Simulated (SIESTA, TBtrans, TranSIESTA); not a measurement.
# Green-function transport: CO in line between two Cu chains (relaxed at zero bias, lead layers held)

Aim: the current through CO in line between two Cu chains (relaxed at zero bias, lead layers held) as the bias grows, with the potential solved under bias. The current runs along the third cell vector; the first and last atoms are layers of the leads.

Main program and level: SIESTA 5.4.2, TranSIESTA 5.4.2 and TBtrans 5.4.2; PBEsol, numerical atomic orbitals (DZP), PseudoDojo norm-conserving files converted to PSML; Green functions with half-infinite leads, in the first sound run; inputs show where later runs differ.

In doubt: a PseudoDojo file used here is known to give poor structures and forces, which bears on pressures, cells, forces and phonons.

## 1. Starting point

The cell holds 14 atoms: 12 Cu, 1 C and 1 O. Cell: a = 9.000 Å, b = 9.000 Å, c = 29.813 Å, α = 90.0°, β = 90.0°, γ = 90.0°. Regions: left electrode layer, 4 atoms (4 Cu); scattering region, 6 atoms (4 Cu, 1 C and 1 O); right electrode layer, 4 atoms (4 Cu). Vacuum lies along a and b. The structure's axis is c.

## 2. Relaxing the channel

Contact distances set the coupling to the leads, so they are relaxed before any transport step; the lead layers are held so that they stay copies of the electrode cell.

RELAX.fdf reads:

```
SystemLabel RELAX
NumberOfAtoms 14
NumberOfSpecies 3
%block ChemicalSpeciesLabel
  1 29 Cu
  2 6 C
  3 8 O
%endblock ChemicalSpeciesLabel
LatticeConstant 1.0 Ang
%block LatticeVectors
  9.000000 0.000000 0.000000
  0.000000 9.000000 0.000000
  0.000000 0.000000 29.812900
%endblock LatticeVectors
AtomicCoordinatesFormat Ang
%block AtomicCoordinatesAndAtomicSpecies
  4.500000 4.500000 1.150000 1
  4.500000 4.500000 3.450000 1
  4.500000 4.500000 5.750000 1
  4.500000 4.500000 8.050000 1
  4.500000 4.500000 10.350000 1
  4.500000 4.500000 12.650000 1
  4.500000 4.500000 14.381500 2
  4.500000 4.500000 15.541500 3
  4.500000 4.500000 17.162900 1
  4.500000 4.500000 19.462900 1
  4.500000 4.500000 21.762900 1
  4.500000 4.500000 24.062900 1
  4.500000 4.500000 26.362900 1
  4.500000 4.500000 28.662900 1
%endblock AtomicCoordinatesAndAtomicSpecies
XC.Functional GGA
XC.Authors PBEsol
PAO.BasisSize DZP
PAO.EnergyShift 0.01 Ry
PAO.SplitNorm 0.15
Mesh.Cutoff 300 Ry
ElectronicTemperature 800 K
Spin non-polarized
MaxSCFIterations 100
SCF.MustConverge false
SCF.DM.Tolerance 0.0002
SCF.H.Tolerance 0.002 eV
SCF.Mixer.Method Pulay
SCF.Mixer.Weight 0.1
SCF.Mixer.History 10
WriteMullikenPop 1
%block kgrid.MonkhorstPack
  1 0 0 0.0
  0 1 0 0.0
  0 0 4 0.0
%endblock kgrid.MonkhorstPack
MD.TypeOfRun Broyden
MD.Steps 40
MD.MaxForceTol 0.05 eV/Ang
MD.MaxDispl 0.15 Ang
Geometry.Must.Converge false
WriteForces true
WriteMDXmol true
%block Geometry.Constraints
  atom [1 -- 4]
  atom [11 -- 14]
%endblock Geometry.Constraints
```

Run with:

```sh
OMP_NUM_THREADS=1 mpirun -n 4 siesta RELAX.fdf > relax.out
```

What it wrote:

```text
[set-up: chosen lines alone; mixer, timer, moment and ruler lines and repeats of a warning are left out throughout]
                           *  WELCOME TO SIESTA  *
reinit: Reading from file RELAX.fdf
reinit: System Label: RELAX
Semicore shell(s) with  8 electrons included in the valence for Cu
%block PAO.Basis                 # Define Basis set
# WARNING: This information might be incomplete!
Cu                    5                    # Species label, number of l-shells
 n=3   0   1                         # n, l, Nzeta
   2.152
   1.000
 n=4   0   2                         # n, l, Nzeta
   6.254      4.498
   1.000      1.000
 n=3   1   1                         # n, l, Nzeta
   2.388
   1.000
 n=4   1   1                         # n, l, Nzeta
   6.254
   1.000
 n=3   2   2                         # n, l, Nzeta
   4.057      2.474
   1.000      1.000
C                     2                    # Species label, number of l-shells
 n=2   0   2                         # n, l, Nzeta
   4.484      3.054
   1.000      1.000
 n=2   1   2 P   1                   # n, l, Nzeta, Polarization, NzetaPol
   5.414      3.681
   1.000      1.000
O                     2                    # Species label, number of l-shells
 n=2   0   2                         # n, l, Nzeta
   3.540      2.304
   1.000      1.000
 n=2   1   2 P   1                   # n, l, Nzeta, Polarization, NzetaPol
   4.291      2.777
   1.000      1.000
%endblock PAO.Basis
siesta: System type = chain
initatomlists: Number of atoms, orbitals, and projectors:     14   254   237
redata: Spin configuration                          = none
redata: Mesh Cutoff                                 =   300.0000 Ry
redata: Max. number of SCF Iter                     =      100
Total number of electrons:   238.000000
siesta: k-grid: Number of k-points = 3
  [ 1 -- 4 ]
  [ 11 -- 14 ]
                        Begin Broyden opt. move =      0
Attempting to read DM from file... Failed...
InitMesh: MESH = 96 x 96 x 320 = 2949120
InitMesh: Mesh cutoff (required, used) =   300.000   314.456 Ry
[...]
iscf     Eharris(eV)        E_KS(eV)     FreeEng(eV)     dDmax    Ef(eV) dHmax(eV)
   scf:    1   -59842.500751   -61587.573049   -61588.885545  4.204856  2.026159 71.738296
   scf:    2   -61926.136313   -62153.441753   -62153.680062  3.010862 -2.094039126.949826
   scf:    3   -60977.738103   -62035.048457   -62035.582124  1.249740 -1.983923105.798870
   scf:    4   -61990.721770   -62302.513098   -62303.007625  0.897993 -2.461196 73.537068
   scf:    5   -61955.647823   -62263.652880   -62264.056942  1.113706 -2.753201 90.357371
   scf:    6   -62408.740120   -62405.178705   -62405.585221  0.971760 -3.405771 14.349478
   scf:    7   -62402.603121   -62406.876836   -62407.211154  0.197502 -3.515845 12.209026
   scf:    8   -62408.196851   -62408.428640   -62408.768458  0.148470 -3.526385 13.856965
   scf:    9   -62410.954699   -62409.875717   -62410.238750  0.093574 -3.519039 14.459134
   scf:   10   -62416.317316   -62414.324738   -62414.650634  0.094282 -3.572158  6.907755
   scf:   11   -62403.399115   -62414.098075   -62414.426245  0.162911 -3.580656 11.319789
   scf:   12   -62415.125443   -62414.858506   -62415.147523  0.088234 -3.649403  8.840434
[... 266 or more further cycles, with the geometry moves between them ...]
   scf:    7   -62418.486745   -62418.487014   -62418.762632  0.000433 -3.838768  0.004687
   scf:    8   -62418.487004   -62418.487009   -62418.762633  0.000057 -3.838768  0.002386
   scf:    9   -62418.487035   -62418.487022   -62418.762633  0.000035 -3.838786  0.000964
SCF Convergence by DM+H criterion
max |DM_out - DM_in|         :     0.0000347474
max |H_out - H_in|      (eV) :     0.0009642542
SCF cycle converged after 9 iterations
[...]
siesta: E_KS(eV) =           -62418.4870
[...]
Max    0.052713    constrained
[...]
Begin Broyden opt. move =     23
[...]
InitMesh: MESH = 96 x 96 x 320 = 2949120
InitMesh: Mesh cutoff (required, used) =   300.000   314.456 Ry
[...]
iscf     Eharris(eV)        E_KS(eV)     FreeEng(eV)     dDmax    Ef(eV) dHmax(eV)
   scf:    1   -62418.419467   -62418.467268   -62418.743419  0.015241 -3.838587  0.570887
   scf:    2   -62352.977710   -62396.818619   -62397.208208  0.365011 -3.603994 27.692356
   scf:    3   -62419.266843   -62418.480911   -62418.753467  0.348259 -3.841087  0.424048
   scf:    4   -62418.492027   -62418.489531   -62418.761922  0.006984 -3.841624  0.116865
   scf:    5   -62418.487088   -62418.488439   -62418.762394  0.002990 -3.840145  0.084024
   scf:    6   -62418.486984   -62418.487813   -62418.762773  0.001153 -3.839256  0.024765
   scf:    7   -62418.486661   -62418.487265   -62418.762805  0.000794 -3.838740  0.008633
   scf:    8   -62418.487457   -62418.487364   -62418.762809  0.000194 -3.838826  0.002307
   scf:    9   -62418.487249   -62418.487307   -62418.762810  0.000084 -3.838772  0.001442
SCF Convergence by DM+H criterion
max |DM_out - DM_in|         :     0.0000842969
max |H_out - H_in|      (eV) :     0.0014423213
SCF cycle converged after 9 iterations
[...]
siesta: E_KS(eV) =           -62418.4873
[...]
Max    0.023936    constrained
[...]
outcoor: Relaxed atomic coordinates (Ang):
[...]
siesta: Final energy (eV):
siesta:  Band Struct. =   -8751.130086
siesta:       Kinetic =   28948.170777
siesta:       Hartree =   53238.011388
siesta:         Edftu =       0.000000
siesta:       Eso     =       0.000000
siesta:    Ext. field =       0.000000
siesta:         Exch. =   -7291.472066
siesta:         Corr. =    -417.378040
siesta:     Bulk bias =       0.000000
siesta:   Exch.-corr. =   -7708.850106
siesta:  Ion-electron = -136162.115295
siesta:       Ion-ion =    -733.704071
siesta:       Ekinion =       0.000000
siesta: D3 dispersion =       0.000000
siesta:         Total =  -62418.487307
siesta:         Fermi =      -3.838772
siesta: Atomic forces (eV/Ang):
siesta:      1    0.000000   -0.000000    0.049273
siesta:      2   -0.000000   -0.000000   -0.114096
siesta:      3   -0.000000    0.000000    0.180756
siesta:      4    0.000000   -0.000000   -0.716672
siesta:      5    0.000000    0.000001    0.000061
siesta:      6   -0.000007    0.000002    0.023936
siesta:      7    0.000001   -0.000000   -0.001331
siesta:      8    0.000000    0.000006   -0.001298
siesta:      9    0.000000   -0.000001   -0.000050
siesta:     10   -0.000000    0.000001   -0.000868
siesta:     11    0.000000   -0.000000    0.699432
siesta:     12   -0.000000    0.000000   -0.181197
siesta:     13   -0.000000   -0.000000    0.103512
siesta:     14   -0.000000    0.000000   -0.046454
siesta: ----------------------------------------
siesta:    Tot   -0.000006    0.000008   -0.004996
[...]
WARNING: BASIS_ENTHALPY and BASIS_HARRIS_ENTHALPY files are deprecated. They will be removed in future releases.
[...]
Mulliken Atomic Populations:
Atom #   charge [q] valence [e]  Species
     1    -0.001923   19.001923  Cu
     2    -0.001653   19.001653  Cu
     3     0.002822   18.997178  Cu
     4    -0.010619   19.010619  Cu
     5    -0.031316   19.031316  Cu
     6    -0.010683   19.010683  Cu
     7    -0.181793    4.181793  C
     8     0.216143    5.783857  O
     9     0.135526   18.864474  Cu
    10    -0.091845   19.091845  Cu
    11    -0.026918   19.026918  Cu
    12     0.006055   18.993945  Cu
    13    -0.002486   19.002486  Cu
    14    -0.001309   19.001309  Cu
--------------------
 Total     0.000000
[...]
Job completed
Job completed
```

Elapsed: 4.4 min, on 4 MPI ranks of Arm Neoverse V1, shared host; peak memory 1.1 GiB.

Relaxation path (22 of 23):

| step | energy less that of the first step (eV) |
| --- | --- |
| 1 | 0.0000 |
| 2 | -0.4952 |
| 3 | -0.5352 |
| 4 | -0.5855 |
| 5 | -0.6187 |
| 6 | -0.6469 |
| 7 | -0.5839 |
| 8 | -0.4154 |
| 9 | -0.1067 |
| 10 | -0.6522 |
| 11 | -0.6523 |
| 13 | -0.6528 |
| 14 | -0.6412 |
| 15 | -0.6188 |
| 16 | -0.6523 |
| 17 | -0.6501 |
| 18 | -0.6398 |
| 19 | -0.6540 |
| 20 | -0.6559 |
| 21 | -0.6557 |
| 22 | -0.6557 |
| 23 | -0.6556 |

The atoms that moved most (Å):

| atom | dx | dy | dz | length |
| --- | --- | --- | --- | --- |
| Cu9 | 0.000 | 0.000 | 0.177 | 0.177 |
| Cu6 | 0.000 | 0.000 | -0.167 | 0.167 |
| C7 | 0.000 | 0.000 | -0.123 | 0.123 |
| O8 | 0.000 | 0.000 | -0.094 | 0.094 |
| Cu10 | 0.000 | 0.000 | 0.073 | 0.073 |
| Cu5 | 0.000 | 0.000 | -0.073 | 0.073 |

The relaxed structure:

```xyz
14
Lattice="9.0000 0.0000 0.0000 0.0000 9.0000 0.0000 0.0000 0.0000 29.8129" Properties=species:S:1:pos:R:3
Cu    4.5000    4.5000    1.1500
Cu    4.5000    4.5000    3.4500
Cu    4.5000    4.5000    5.7500
Cu    4.5000    4.5000    8.0500
Cu    4.5000    4.5000   10.2772
Cu    4.5000    4.5000   12.4834
C     4.5000    4.5000   14.2589
O     4.5000    4.5000   15.4473
Cu    4.5000    4.5000   17.3397
Cu    4.5000    4.5000   19.5360
Cu    4.5000    4.5000   21.7629
Cu    4.5000    4.5000   24.0629
Cu    4.5000    4.5000   26.3629
Cu    4.5000    4.5000   28.6629
```

This step gave:

| Quantity | Value |
| --- | --- |
| free energy | -62418.7628 eV |
| Fermi energy | -3.839 eV |
| orbitals | 254 |
| largest force component on a free atom | 0.02394 eV/Å |
| geometry steps | 24 |

The path lists 23 of the run's 24 geometries; the energy of the last one is missing from the table. From the first geometry to the last the energy changes by -0.656 eV.

## 3. One principal layer of the lead

This step: PBEsol, numerical atomic orbitals (DZP), PseudoDojo norm-conserving files converted to PSML; periodic bulk run (SIESTA 5.4.2).

System of this step: principal layer of the lead. The cell holds 4 atoms: 4 Cu. Its edges and angles: a = 9.000 Å, b = 9.000 Å, c = 9.200 Å, α = 90.0°, β = 90.0°, γ = 90.0°. Vacuum lies along a and b. The structure's axis is c.

The half-infinite leads enter through self-energies, which come from the Hamiltonian of one bulk principal layer. This run also gives the lead's Fermi level, to which the junction is matched.

ELEC.fdf reads:

```
SystemLabel ELEC
NumberOfAtoms 4
NumberOfSpecies 3
%block ChemicalSpeciesLabel
  1 29 Cu
  2 6 C
  3 8 O
%endblock ChemicalSpeciesLabel
LatticeConstant 1.0 Ang
%block LatticeVectors
  9.000000 0.000000 0.000000
  0.000000 9.000000 0.000000
  0.000000 0.000000 9.200000
%endblock LatticeVectors
AtomicCoordinatesFormat Ang
%block AtomicCoordinatesAndAtomicSpecies
  4.500000 4.500000 1.150000 1
  4.500000 4.500000 3.450000 1
  4.500000 4.500000 5.750000 1
  4.500000 4.500000 8.050000 1
%endblock AtomicCoordinatesAndAtomicSpecies
XC.Functional GGA
XC.Authors PBEsol
PAO.BasisSize DZP
PAO.EnergyShift 0.01 Ry
PAO.SplitNorm 0.15
Mesh.Cutoff 300 Ry
ElectronicTemperature 300 K
Spin non-polarized
MaxSCFIterations 200
SCF.MustConverge true
SCF.DM.Tolerance 0.0001
SCF.H.Tolerance 0.001 eV
SCF.Mixer.Method Pulay
SCF.Mixer.Weight 0.1
SCF.Mixer.History 10
WriteMullikenPop 1
%block kgrid.MonkhorstPack
  1 0 0 0.0
  0 1 0 0.0
  0 0 34 0.0
%endblock kgrid.MonkhorstPack
Diag.ParallelOverK true
TS.HS.Save true
TS.DE.Save true
```

Run with:

```sh
OMP_NUM_THREADS=1 mpirun -n 4 siesta ELEC.fdf > main.lead.out
```

What it wrote:

```text
[set-up: chosen lines alone; mixer, timer, moment and ruler lines and repeats of a warning are left out throughout]
                           *  WELCOME TO SIESTA  *
reinit: Reading from file ELEC.fdf
reinit: System Label: ELEC
Semicore shell(s) with  8 electrons included in the valence for Cu
%block PAO.Basis                 # Define Basis set
# WARNING: This information might be incomplete!
Cu                    5                    # Species label, number of l-shells
 n=3   0   1                         # n, l, Nzeta
   2.152
   1.000
 n=4   0   2                         # n, l, Nzeta
   6.254      4.498
   1.000      1.000
 n=3   1   1                         # n, l, Nzeta
   2.388
   1.000
 n=4   1   1                         # n, l, Nzeta
   6.254
   1.000
 n=3   2   2                         # n, l, Nzeta
   4.057      2.474
   1.000      1.000
C                     2                    # Species label, number of l-shells
 n=2   0   2                         # n, l, Nzeta
   4.484      3.054
   1.000      1.000
 n=2   1   2 P   1                   # n, l, Nzeta, Polarization, NzetaPol
   5.414      3.681
   1.000      1.000
O                     2                    # Species label, number of l-shells
 n=2   0   2                         # n, l, Nzeta
   3.540      2.304
   1.000      1.000
 n=2   1   2 P   1                   # n, l, Nzeta, Polarization, NzetaPol
   4.291      2.777
   1.000      1.000
%endblock PAO.Basis
siesta: System type = chain
initatomlists: Number of atoms, orbitals, and projectors:      4    76    72
redata: Spin configuration                          = none
redata: Mesh Cutoff                                 =   300.0000 Ry
redata: Max. number of SCF Iter                     =      200
Total number of electrons:    76.000000
siesta: k-grid: Number of k-points = 18
Attempting to read DM from file... Failed...
InitMesh: MESH = 96 x 96 x 96 = 884736
InitMesh: Mesh cutoff (required, used) =   300.000   300.932 Ry
[...]
iscf     Eharris(eV)        E_KS(eV)     FreeEng(eV)     dDmax    Ef(eV) dHmax(eV)
   scf:    1   -19838.894160   -20356.148494   -20356.242306  3.697122  2.028852 63.802303
   scf:    2   -20689.339508   -20594.819219   -20594.844210  2.383271 -2.247480 12.082671
   scf:    3   -20605.947411   -20601.774069   -20601.809179  0.540816 -3.321744  4.403099
   scf:    4   -20602.505699   -20602.674373   -20602.694239  0.305439 -4.019881  0.534062
   scf:    5   -20602.730757   -20602.706096   -20602.729382  0.051763 -4.077163  0.341989
   scf:    6   -20602.718717   -20602.714152   -20602.738834  0.020471 -4.053209  0.103323
   scf:    7   -20602.709228   -20602.713423   -20602.739604  0.016455 -4.068539  0.110915
   scf:    8   -20602.713856   -20602.714641   -20602.739861  0.014280 -4.097172  0.088961
mix: Pulay -- inversion failed, > SVD [rank/size] 4 / 7
   scf:    9   -20602.714200   -20602.714656   -20602.740356  0.006933 -4.083392  0.007884
   scf:   10   -20602.714651   -20602.714653   -20602.740356  0.000042 -4.083615  0.007894
   scf:   11   -20602.714663   -20602.714658   -20602.740356  0.000045 -4.083803  0.007024
   scf:   12   -20602.714693   -20602.714676   -20602.740359  0.000249 -4.084600  0.003344
   scf:   13   -20602.714714   -20602.714695   -20602.740359  0.000249 -4.084927  0.000411
   scf:   14   -20602.714649   -20602.714673   -20602.740358  0.000438 -4.084640  0.004357
   scf:   15   -20602.714715   -20602.714694   -20602.740359  0.000303 -4.085287  0.000032
   scf:   16   -20602.714695   -20602.714694   -20602.740359  0.000001 -4.085290  0.000015
SCF Convergence by DM+H criterion
max |DM_out - DM_in|         :     0.0000012528
max |H_out - H_in|      (eV) :     0.0000148142
SCF cycle converged after 16 iterations
[...]
siesta: E_KS(eV) =           -20602.7147
[...]
Max    0.000000    constrained
[...]
siesta: Final energy (eV):
siesta:  Band Struct. =   -2852.603618
siesta:       Kinetic =    9524.058121
siesta:       Hartree =   17372.284994
siesta:         Edftu =       0.000000
siesta:       Eso     =       0.000000
siesta:    Ext. field =       0.000000
siesta:         Exch. =   -2380.265521
siesta:         Corr. =    -134.731156
siesta:     Bulk bias =       0.000000
siesta:   Exch.-corr. =   -2514.996677
siesta:  Ion-electron =  -44510.799701
siesta:       Ion-ion =    -473.261432
siesta:       Ekinion =       0.000000
siesta: D3 dispersion =       0.000000
siesta:         Total =  -20602.714694
siesta:         Fermi =      -4.085290
[...]
WARNING: BASIS_ENTHALPY and BASIS_HARRIS_ENTHALPY files are deprecated. They will be removed in future releases.
[...]
Mulliken Atomic Populations:
Atom #   charge [q] valence [e]  Species
     1    -0.000000   19.000000  Cu
     2     0.000000   19.000000  Cu
     3    -0.000000   19.000000  Cu
     4     0.000000   19.000000  Cu
--------------------
 Total    -0.000000
[...]
Job completed
Job completed
```

It took 4.9 s on 4 MPI ranks; peak memory 0.76 GiB.

Numbers from this step:

```yaml
free_energy: -20602.7404 eV
fermi_energy: -4.085 eV
orbitals: 76
largest_coupling_past_the_next_principal_layer: 0 eV
```

SIESTA lists orbital radii in bohr. The longest on the lead's atoms, 6.25 bohr, is 3.31 Å, so two such orbitals overlap up to 6.62 Å; the nearest atoms of layers two apart are 11.50 Å apart. The projectors of the pseudopotentials let the Hamiltonian reach a little farther than the overlap.

A principal layer may touch only the next one. The stored Hamiltonian has no element past the next layer.

(Part 1 of 4 ends here.)

[Logs are printed without paths, hosts, clocks, repeated set-up lines and the standing remarks that a program may print on its own settings, such as how far it seeks lower states.]

[Hosts, paths, dates, database ids (printed as entryN), source tags and the programs' standing remarks are cut or masked in the printed files.]

[The hand estimate by Mott's formula is printed only where it lies within 25 % of the full integral.]
